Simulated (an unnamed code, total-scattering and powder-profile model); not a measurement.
**What does this PDF say?**

The sample is crystalline ScCd2Si2. Simulated PDF in the usual small-box form: Gaussian pair peaks weighted by bi bj/⟨b⟩² (atomic numbers for X-rays), the baseline −4πρ₀r, resolution damping and a Fourier cut at Qmax. Settings: X-ray weights (bi = Z), Uiso Cd 0.0055, Sc 0.0057, Si 0.0066 Å², Qmax 25 Å⁻¹, Qdamp 0.045 Å⁻¹, Qbroad 0.02 Å⁻¹, δ₂ 2 Å², r up to 15.0 Å.

```text
 0.90  -0.58   1.00  -0.62   1.10  -0.67   1.20  -0.77
 1.30  -0.78   1.40  -0.90   1.50  -0.93   1.60  -0.98
 1.70  -1.08   1.80  -1.08   1.90  -1.21   2.00  -1.22
 2.10  -1.28   2.20  -1.29   2.30  -1.20   2.40  -1.45
 2.50  -1.45   2.60  -0.95   2.70   2.02   2.80   6.82
 2.90   6.47   3.00   1.98   3.10  -0.21   3.20  -1.10
 3.30  -1.89   3.40  -1.96   3.50  -1.08   3.60   1.20
 3.70   1.66   3.80  -0.63   3.90  -0.92   4.00   1.63
 4.10   2.17   4.20  -0.52   4.30  -2.37   4.40  -2.51
 4.50  -2.05   4.60  -0.69   4.70  -0.08   4.80   0.27
 4.90   1.23   5.00   0.15   5.10  -2.00   5.20  -2.86
 5.30  -1.90   5.40   0.91   5.50   1.88   5.60   0.29
 5.70  -0.05   5.80  -0.41   5.90  -2.09   6.00  -1.81
 6.10   0.15   6.20   0.99   6.30   2.16   6.40   4.08
 6.50   2.98   6.60   1.21   6.70   2.88   6.80   2.78
 6.90  -1.01   7.00  -3.39   7.10  -3.65   7.20  -1.79
 7.30   1.08   7.40   1.27   7.50   0.03   7.60  -1.18
 7.70  -2.77   7.80  -2.67   7.90  -1.22   8.00  -0.62
 8.10  -0.90   8.20  -0.53   8.30   1.11   8.40   2.07
 8.50   1.56   8.60   0.66   8.70   1.38   8.80   4.91
 8.90   6.37   9.00   3.67   9.10   1.49   9.20   0.54
 9.30  -0.29   9.40  -1.19   9.50  -3.15   9.60  -4.81
 9.70  -5.30   9.80  -5.46   9.90  -5.07  10.00  -3.49
10.10  -0.52  10.20   2.27  10.30   3.30  10.40   3.20
10.50   3.13  10.60   2.24  10.70  -0.34  10.80  -0.34
10.90   3.40  11.00   3.88  11.10   0.25  11.20  -2.00
11.30  -2.07  11.40  -1.69  11.50  -1.53  11.60  -1.00
11.70  -0.19  11.80   0.06
```
(pairs of r in Å and G in Å⁻²)

**Question.** Assign the peaks at low r and give the coordination.

| maximum (Å) | G (Å⁻²) | heaviest pairs near it |
| --- | --- | --- |
| 2.84 | 7.6 | Cd–Cd 2.875 Å, 4 per Cd on average; Cd–Si 2.782 Å, 4 per Cd on average |
| 3.66 | 1.9 | Cd–Sc 3.662 Å, 4 per Cd on average |
| 4.06 | 2.5 | Cd–Cd 4.065 Å, 4 per Cd on average |

Weights bi bj/⟨b⟩² an atom pair: Cd–Cd 2.74, Cd–Sc 1.20, Cd–Si 0.80, Sc–Sc 0.52, Sc–Si 0.35, Si–Si 0.23.

Further pairs under 3.3 Å, not among the heaviest above: Si–Si 2.294 Å, 1 per Si; Sc–Si 3.095 Å, 8 per Sc.

Below the shortest distance G follows −4πρ₀r with ρ₀ = 0.0497 Å⁻³, a slope of -0.624 Å⁻³. The cut at Qmax adds ripples of period 2π/Qmax = 0.25 Å.

The structure:

Space group I4/mmm (no. 139), a = 4.0653 Å, c = 12.1867 Å.

| site | atom | x | y | z |
| --- | --- | --- | --- | --- |
| 4d | Cd | 1/2 | 0 | 1/4 |
| 2a | Sc | 0 | 0 | 0 |
| 4e | Si | 0 | 0 | 0.4059 |

The structure is made up (other elements in a known structure type) and was relaxed with DFT (PBE) in that symmetry; it need not be stable.

Cost of the run (unnamed code, cell relaxation, PBE, ScCd2Si2, 5 atoms, k-mesh 9×9×9, cutoff 420 eV): 25 s of wall time on 4 threads of Arm Neoverse V2, shared host.

[Logs are printed without paths, hosts, clocks, repeated set-up lines and the standing remarks that a program may print on its own settings, such as how far it seeks lower states.]

[A formula made up here can match a known compound.]
